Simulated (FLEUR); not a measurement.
# Magnetic state of FeNi3 (Awaruite) from several starts, part 2 of 3

Does FeNi3 (Awaruite) prefer parallel or opposed moments?

FLEUR MaX-R8.1; PBE; all-electron FLAPW, Dirac cores, scalar-relativistic bands.

So far. Step 2 (Start 1: ferro ++++): After 24 cycles the largest moment stands at 2.95 μB.

## Step 3: Order 2, typed as ferri ++--

An opposed order shows whether neighbours prefer unlike signs.

inp.xml reads:

```
<?xml version="1.0" encoding="UTF-8" standalone="no"?>
<fleurInput fleurInputVersion="0.39">
   <comment>
      FeNi3
   </comment>
   <calculationSetup>
      <cutoffs Kmax="3.6" Gmax="10.8" GmaxXC="10.8" numbands="0"/>
      <scfLoop itmax="90" minDistance="0.00002" maxIterBroyd="15" imix="Anderson" alpha="0.05" precondParam="0.0" spinf="2.0" sdNocoIR="T"/>
      <coreElectrons ctail="T" frcor="F" kcrel="1" coretail_lmax="0"/>
      <xcFunctional name="pbe" relativisticCorrections="F"/>
      <magnetism jspins="2"/>
      <soc l_soc="F" theta="0.0" phi="0.0" spav="F"/>
      <expertModes spex="0" secvar="F"/>
      <geometryOptimization l_f="F" forcealpha="1.0" forcemix="BFGS" epsdisp="0.00001" epsforce="0.00001"/>
      <ldaU l_linMix="F" mixParam="0.05" spinf="1.0"/>
   </calculationSetup>
   <cell>
      <bzIntegration valenceElectrons="70.0" mode="hist" fermiSmearingEnergy="0.00183747">
         <kPointListSelection listName="default-1"/>
         <xi:include xmlns:xi="http://www.w3.org/2001/XInclude" href="kpts.xml"> </xi:include>
      </bzIntegration>
      <xi:include xmlns:xi="http://www.w3.org/2001/XInclude" href="sym.xml"> </xi:include>
      <bulkLattice scale="1.0">
         <bravaisMatrix>
            <row-1>    6.6990791117069994     0.0000000000000000     0.0000000000000000</row-1>
            <row-2>    0.0000000000000000     6.6990791117069994     0.0000000000000000</row-2>
            <row-3>    0.0000000000000000     0.0000000000000000     6.6990791117069994</row-3>
         </bravaisMatrix>
      </bulkLattice>
   </cell>
   <atomSpecies>
      <species name="Iron (Fe) 2.800" element="Fe" atomicNumber="26">
         <mtSphere radius="2.31" gridPoints="763" logIncrement="0.016"/>
         <atomicCutoffs lmax="8" lnonsphr="6"/>
         <electronConfig flipSpins="F">
            <coreConfig>(1s1/2) (2s1/2) (2p1/2) (2p3/2)</coreConfig>
            <valenceConfig>(3s1/2) (3p1/2) (3p3/2) (4s1/2) (3d3/2) (3d5/2)</valenceConfig>
            <stateOccupation state="(3d3/2)" spinUp="1.4" spinDown="1.0"/>
            <stateOccupation state="(3d5/2)" spinUp="3.0" spinDown="0.6"/>
         </electronConfig>
         <energyParameters s="4" p="4" d="3" f="4"/>
         <lo type="SCLO" l="0" n="3" eDeriv="0"/>
         <lo type="SCLO" l="1" n="3" eDeriv="0"/>
      </species>
      <species name="Nickel (Ni1.001" element="Ni" atomicNumber="28">
         <mtSphere radius="2.31" gridPoints="763" logIncrement="0.016"/>
         <atomicCutoffs lmax="8" lnonsphr="6"/>
         <electronConfig flipSpins="F">
            <coreConfig>(1s1/2) (2s1/2) (2p1/2) (2p3/2)</coreConfig>
            <valenceConfig>(3s1/2) (3p1/2) (3p3/2) (4s1/2) (3d3/2) (3d5/2)</valenceConfig>
            <stateOccupation state="(3d3/2)" spinUp="1.6" spinDown="1.6"/>
            <stateOccupation state="(3d5/2)" spinUp="2.9005" spinDown="1.8995"/>
         </electronConfig>
         <energyParameters s="4" p="4" d="3" f="4"/>
         <lo type="SCLO" l="0" n="3" eDeriv="0"/>
         <lo type="SCLO" l="1" n="3" eDeriv="0"/>
      </species>
      <species name="Nickel (Ni-1.001" element="Ni" atomicNumber="28">
         <mtSphere radius="2.31" gridPoints="763" logIncrement="0.016"/>
         <atomicCutoffs lmax="8" lnonsphr="6"/>
         <electronConfig flipSpins="F">
            <coreConfig>(1s1/2) (2s1/2) (2p1/2) (2p3/2)</coreConfig>
            <valenceConfig>(3s1/2) (3p1/2) (3p3/2) (4s1/2) (3d3/2) (3d5/2)</valenceConfig>
            <stateOccupation state="(3d3/2)" spinUp="1.6" spinDown="1.6"/>
            <stateOccupation state="(3d5/2)" spinUp="1.8995" spinDown="2.9005"/>
         </electronConfig>
         <energyParameters s="4" p="4" d="3" f="4"/>
         <lo type="SCLO" l="0" n="3" eDeriv="0"/>
         <lo type="SCLO" l="1" n="3" eDeriv="0"/>
      </species>
   </atomSpecies>
   <atomGroups>
      <atomGroup species="Iron (Fe) 2.800">
         <relPos label="                   1">.0000000000 .0000000000 .0000000000</relPos>
         <force calculate="T" relaxXYZ="TTT"/>
      </atomGroup>
      <atomGroup species="Nickel (Ni1.001">
         <relPos label="                   2">.0000000000 1.000/2.000 1.000/2.000</relPos>
         <force calculate="T" relaxXYZ="TTT"/>
      </atomGroup>
      <atomGroup species="Nickel (Ni-1.001">
         <relPos label="                   3">1.000/2.000 .0000000000 1.000/2.000</relPos>
         <relPos label="                   4">1.000/2.000 1.000/2.000 .0000000000</relPos>
         <force calculate="T" relaxXYZ="TTT"/>
      </atomGroup>
   </atomGroups>
   <output dos="F" band="F" slice="F">
      <bandDOS minEnergy="-.5*Htr" maxEnergy="0.5*Htr" sigma="0.015" storeEVData="T"/>
      <plotting iplot="0" polar="F">
         <plot TwoD="T" vec1="  1.0  0.0  0.0" vec2="  0.0  1.0  0.0" vec3="  0.0  0.0  1.0" zero="  0.0  0.0  0.0" file="plot"/>
      </plotting>
      <moessbauerParams electricFieldGradient="F" isomerShift="T" coreHyperfine="T" valenceHyperfine="T"/>
   </output>
</fleurInput>
```

crystal.txt reads:

```
FeNi3
&input film=F cartesian=F /
3.54500000000  0.00000000000  0.00000000000
0.00000000000  3.54500000000  0.00000000000
0.00000000000  0.00000000000  3.54500000000
1.8897261246
1.0 1.0 1.0

4
26 0.00000000000  0.00000000000  0.00000000000 : 2.800
28 0.00000000000  0.50000000000  0.50000000000 : 1.001
28 0.50000000000  0.00000000000  0.50000000000 : -1.001
28 0.50000000000  0.50000000000  0.00000000000 : -1.001

&kpt div1=8 div2=8 div3=8 gamma=T /
```

Launch:

```console
OMP_NUM_THREADS=1 inpgen -f crystal.txt > inpgen.log  # inp.xml is then edited as shown
OMP_NUM_THREADS=1 mpirun -n 4 fleur_MPI > fleur.log
```

The log of the run:

```text
[banner, memory and clock lines left out]
Welcome to FLEUR        (www.flapw.de)
      MaX-Release 8.1          (www.max-centre.eu)

 ========== k-point set info ==========
 Selected k-point list: default-1
 k-point list type: mesh
 0 x 0 x 0
 Number of k points: 76

 ------------Calculation Setup---------------------------
 Number of PE/node        :            4
 Number of OMP-threads    :            1
 k-points in parallel     :            4
 pe's per k-point         :            1
 No of k-point loops      :           19
 Eigenvalue solver        :       lapack
 Number of basis functions:          275
 Approximate size of matrices (H+S) per k-point:         0.001 GB
 [... lines of the core solver left out ...]
 Iteration:     1   Distance:      32.94432499 me/bohr^3
 Iteration:     2   Distance:      28.37601495 me/bohr^3
 Iteration:     3   Distance:      23.06205155 me/bohr^3
 Iteration:     4   Distance:      27.55842550 me/bohr^3
 Iteration:     5   Distance:      13.87922018 me/bohr^3
 Iteration:     6   Distance:      13.20131350 me/bohr^3
 Iteration:     7   Distance:       9.91790079 me/bohr^3
 Iteration:     8   Distance:       8.21439043 me/bohr^3
 Iteration:     9   Distance:       8.50586022 me/bohr^3
 Iteration:    10   Distance:       5.01151731 me/bohr^3
[... 16 iterations left out ...]
 Iteration:    27   Distance:       0.00157787 me/bohr^3
 Iteration:    28   Distance:       0.00157197 me/bohr^3
 Iteration:    29   Distance:       0.00032040 me/bohr^3
 Iteration:    30   Distance:       0.00028996 me/bohr^3
 Iteration:    31   Distance:       0.00026893 me/bohr^3
 Iteration:    32   Distance:       0.00013942 me/bohr^3
 Iteration:    33   Distance:       0.00008885 me/bohr^3
 Iteration:    34   Distance:       0.00008237 me/bohr^3
 Iteration:    35   Distance:       0.00002533 me/bohr^3
 Iteration:    36   Distance:       0.00001344 me/bohr^3

 ********************************************************************
 Run finished successfully
 Stop message:
   all done
 ********************************************************************

--- out.xml (last complete iteration) ---
<iteration numberForCurrentRun="   36" overallNumber="   36">
         [... left out ...]
         <bandgap value="0.0148372948" units="eV"/>
         <sumValenceSingleParticleEnergies value="-63.2718685424" units="Htr"/>
         <FermiEnergy value="0.3358090508" units="Htr"/>
         <valenceDensity>
            <mtCharges spin="1">
               <mtCharge atomType="1" total="8.8947130" s="1.2083620" p="3.1923363" d="4.4740551" f="0.0151070"/>
               <mtCharge atomType="2" total="8.9421231" s="1.2251957" p="3.2017897" d="4.4955335" f="0.0145977"/>
               <mtCharge atomType="3" total="8.9421232" s="1.2251957" p="3.2017896" d="4.4955337" f="0.0145977"/>
            </mtCharges>
            <mtCharges spin="2">
               <mtCharge atomType="1" total="5.9427445" s="1.1926835" p="3.1900622" d="1.5386812" f="0.0164103"/>
               <mtCharge atomType="2" total="8.2652555" s="1.2378324" p="3.2396478" d="3.7702204" f="0.0133646"/>
               <mtCharge atomType="3" total="8.2652549" s="1.2378322" p="3.2396477" d="3.7702202" f="0.0133646"/>
            </mtCharges>
            <spinDependentCharge spin="1" total="37.4246802" interstitial="1.7035978" mtSpheres="35.7210824"/>
            <spinDependentCharge spin="2" total="32.5753198" interstitial="1.8368100" mtSpheres="30.7385099"/>
            <totalCharge value="70.0000000000"/>
         </valenceDensity>
         [... left out ...]
         <magneticMomentsInMTSpheres units="muBohr">
            <globalMagMoment atomType="1" vec="0.00000   0.00000   2.95198"/>
            <localMagMoment atomType="1" vec="0.00000   0.00000   2.95198"/>
            <globalMagMoment atomType="2" vec="0.00000   0.00000   0.67687"/>
            <localMagMoment atomType="2" vec="0.00000   0.00000   0.67687"/>
            <globalMagMoment atomType="3" vec="0.00000   0.00000   0.67687"/>
            <localMagMoment atomType="3" vec="0.00000   0.00000   0.67687"/>
         </magneticMomentsInMTSpheres>
         [... left out ...]
         <totalEnergy value="    -5835.3108945984" units="Htr">
            <sumOfEigenvalues value="    -3352.9575240713">
               <coreElectrons value="-3289.6856555289"/>
               <valenceElectrons value="-63.2718685424"/>
            </sumOfEigenvalues>
            <densityCoulombPotentialIntegral value="-8957.9931110907"/>
            <densityEffectivePotentialIntegral value="-9278.4951434613"/>
            <chargeDenXCDenIntegral value="-246.7582251586"/>
            <FockExchangeEnergyValence value="0.0000000000"/>
            <FockExchangeEnergyCore value="0.0000000000"/>
         [... left out ...]
            <tkbTimesEntropy value="0.0010121447"/>
            <freeEnergy value="-5835.3119067431"/>
            <extrapolationTo0K value="-5835.3114006708"/>
         </totalEnergy>
         <densityConvergence units="me/bohr^3">
            <chargeDensity spin="1" distance="0.0000046411"/>
            <chargeDensity spin="2" distance="0.0000102217"/>
            <overallChargeDensity distance="0.0000084458"/>
            <spinDensity distance="0.0000134430"/>
         </densityConvergence>
      </iteration>
```

Wall time 1.8 min (4 MPI ranks of Arm Neoverse N1, shared host); peak memory 0.27 GiB; 7 min of CPU time.

Spin moment in the muffin-tin sphere by atom:

```csv
atom,spin moment in the muffin-tin sphere (μB)
Fe1,2.95
Ni2,0.68
Ni3,0.68
Ni4,0.68
```

Read from the output:

* free energy: -158786.9262 eV
* program's band gap on this mesh (in a metal only a level spacing): 0.01484 eV
* magnetization: 4.849 μB
* final state: ferromagnetic

The typed pattern was not kept: a seeded moment turned or collapsed.

It lies level with the first start, and its largest moment is 2.95 μB against 2.95 μB.

## Step 4: Start 3: no spin polarisation

Without spin polarisation no moment can form, so the difference from the other runs is what forming moments gains.

Edit inp.xml of step 3 so:

```diff
@@ -10,3 +10,3 @@
       <xcFunctional name="pbe" relativisticCorrections="F"/>
-      <magnetism jspins="2"/>
+      <magnetism jspins="1"/>
       <soc l_soc="F" theta="0.0" phi="0.0" spav="F"/>
@@ -31,3 +31,3 @@
    <atomSpecies>
-      <species name="Iron (Fe) 2.800" element="Fe" atomicNumber="26">
+      <species name="Iron (Fe)" element="Fe" atomicNumber="26">
          <mtSphere radius="2.31" gridPoints="763" logIncrement="0.016"/>
@@ -37,4 +37,4 @@
             <valenceConfig>(3s1/2) (3p1/2) (3p3/2) (4s1/2) (3d3/2) (3d5/2)</valenceConfig>
-            <stateOccupation state="(3d3/2)" spinUp="1.4" spinDown="1.0"/>
-            <stateOccupation state="(3d5/2)" spinUp="3.0" spinDown="0.6"/>
+            <stateOccupation state="(3d3/2)" spinUp="1.200000" spinDown="1.200000"/>
+            <stateOccupation state="(3d5/2)" spinUp="1.800000" spinDown="1.800000"/>
          </electronConfig>
@@ -44,3 +44,3 @@
       </species>
-      <species name="Nickel (Ni1.001" element="Ni" atomicNumber="28">
+      <species name="Nickel (Ni)" element="Ni" atomicNumber="28">
          <mtSphere radius="2.31" gridPoints="763" logIncrement="0.016"/>
@@ -50,17 +50,4 @@
             <valenceConfig>(3s1/2) (3p1/2) (3p3/2) (4s1/2) (3d3/2) (3d5/2)</valenceConfig>
-            <stateOccupation state="(3d3/2)" spinUp="1.6" spinDown="1.6"/>
-            <stateOccupation state="(3d5/2)" spinUp="2.9005" spinDown="1.8995"/>
-         </electronConfig>
-         <energyParameters s="4" p="4" d="3" f="4"/>
-         <lo type="SCLO" l="0" n="3" eDeriv="0"/>
-         <lo type="SCLO" l="1" n="3" eDeriv="0"/>
-      </species>
-      <species name="Nickel (Ni-1.001" element="Ni" atomicNumber="28">
-         <mtSphere radius="2.31" gridPoints="763" logIncrement="0.016"/>
-         <atomicCutoffs lmax="8" lnonsphr="6"/>
-         <electronConfig flipSpins="F">
-            <coreConfig>(1s1/2) (2s1/2) (2p1/2) (2p3/2)</coreConfig>
-            <valenceConfig>(3s1/2) (3p1/2) (3p3/2) (4s1/2) (3d3/2) (3d5/2)</valenceConfig>
-            <stateOccupation state="(3d3/2)" spinUp="1.6" spinDown="1.6"/>
-            <stateOccupation state="(3d5/2)" spinUp="1.8995" spinDown="2.9005"/>
+            <stateOccupation state="(3d3/2)" spinUp="1.600000" spinDown="1.600000"/>
+            <stateOccupation state="(3d5/2)" spinUp="2.400000" spinDown="2.400000"/>
          </electronConfig>
@@ -72,3 +59,3 @@
    <atomGroups>
-      <atomGroup species="Iron (Fe) 2.800">
+      <atomGroup species="Iron (Fe)">
          <relPos label="                   1">.0000000000 .0000000000 .0000000000</relPos>
@@ -76,7 +63,4 @@
       </atomGroup>
-      <atomGroup species="Nickel (Ni1.001">
+      <atomGroup species="Nickel (Ni)">
          <relPos label="                   2">.0000000000 1.000/2.000 1.000/2.000</relPos>
-         <force calculate="T" relaxXYZ="TTT"/>
-      </atomGroup>
-      <atomGroup species="Nickel (Ni-1.001">
          <relPos label="                   3">1.000/2.000 .0000000000 1.000/2.000</relPos>
```

crystal.txt reads:

```
FeNi3
&input film=F cartesian=F /
3.54500000000  0.00000000000  0.00000000000
0.00000000000  3.54500000000  0.00000000000
0.00000000000  0.00000000000  3.54500000000
1.8897261246
1.0 1.0 1.0

4
26 0.00000000000  0.00000000000  0.00000000000
28 0.00000000000  0.50000000000  0.50000000000
28 0.50000000000  0.00000000000  0.50000000000
28 0.50000000000  0.50000000000  0.00000000000

&kpt div1=8 div2=8 div3=8 gamma=T /
```

The log of the run:

```text
[banner, memory and clock lines left out]
Welcome to FLEUR        (www.flapw.de)
      MaX-Release 8.1          (www.max-centre.eu)

 ========== k-point set info ==========
 Selected k-point list: default-1
 k-point list type: mesh
 0 x 0 x 0
 Number of k points: 36

 [... set-up left out ...]
 Iteration:     1   Distance:      17.66307829 me/bohr^3
 Iteration:     2   Distance:      10.16384444 me/bohr^3
 Iteration:     3   Distance:       8.25986985 me/bohr^3
 Iteration:     4   Distance:       7.66871616 me/bohr^3
 Iteration:     5   Distance:       2.23912364 me/bohr^3
[...]
<FermiEnergy value="0.3235481141" units="Htr"/>
         [... left out ...]
         <totalEnergy value="    -5835.2696712383" units="Htr">
            <sumOfEigenvalues value="    -3353.1924312562">
               <coreElectrons value="-3289.8597963568"/>
               <valenceElectrons value="-63.3326348994"/>
            </sumOfEigenvalues>
         [... left out ...]
            <freeEnergy value="-5835.2727507188"/>
            <extrapolationTo0K value="-5835.2712109785"/>
         </totalEnergy>
         <densityConvergence units="me/bohr^3">
            <chargeDensity spin="1" distance="0.0000063902"/>
         </densityConvergence>
      </iteration>
```

It took 18 s on 4 MPI ranks; peak memory 0.19 GiB.

Numbers from this step:

- free energy: -158785.8607 eV
- program's band gap on this mesh (in a metal only a level spacing): 0.007293 eV
- final state: non-magnetic (no spin polarisation)

It lies 266 meV a seeded atom over the first start.

## Step 5: Ranking

Free energies are divided by the number of seeded atoms.

Orders:

```csv
start,final state,typed order kept,energy over the lowest (meV a seeded atom),largest sphere moment (μB),net moment (μB a primitive cell),mesh matched,CPU time (s)
ferro ++++,ferromagnetic,yes,0,2.952,4.849,yes,152.6
ferri ++--,ferromagnetic,no,0,2.952,4.849,yes,422.9
no spin polarisation,non-magnetic,-,266.4,0,0,yes,72.4
```

(Part 2 of 3 ends here.)

[Logs and program files are shortened in this print: banners, set-up blocks, solver, clock and traceback lines can be left out without a mark of their own.]

[Logs are printed without paths, hosts, clocks, repeated set-up lines and the standing remarks that a program may print on its own settings, such as how far it seeks lower states.]

[Hosts, paths, dates, database ids (printed as entryN), source tags and the programs' standing remarks are cut or masked in the printed files.]

[Where a cell is said to come from a database of computed structures, the database is the Materials Project.]
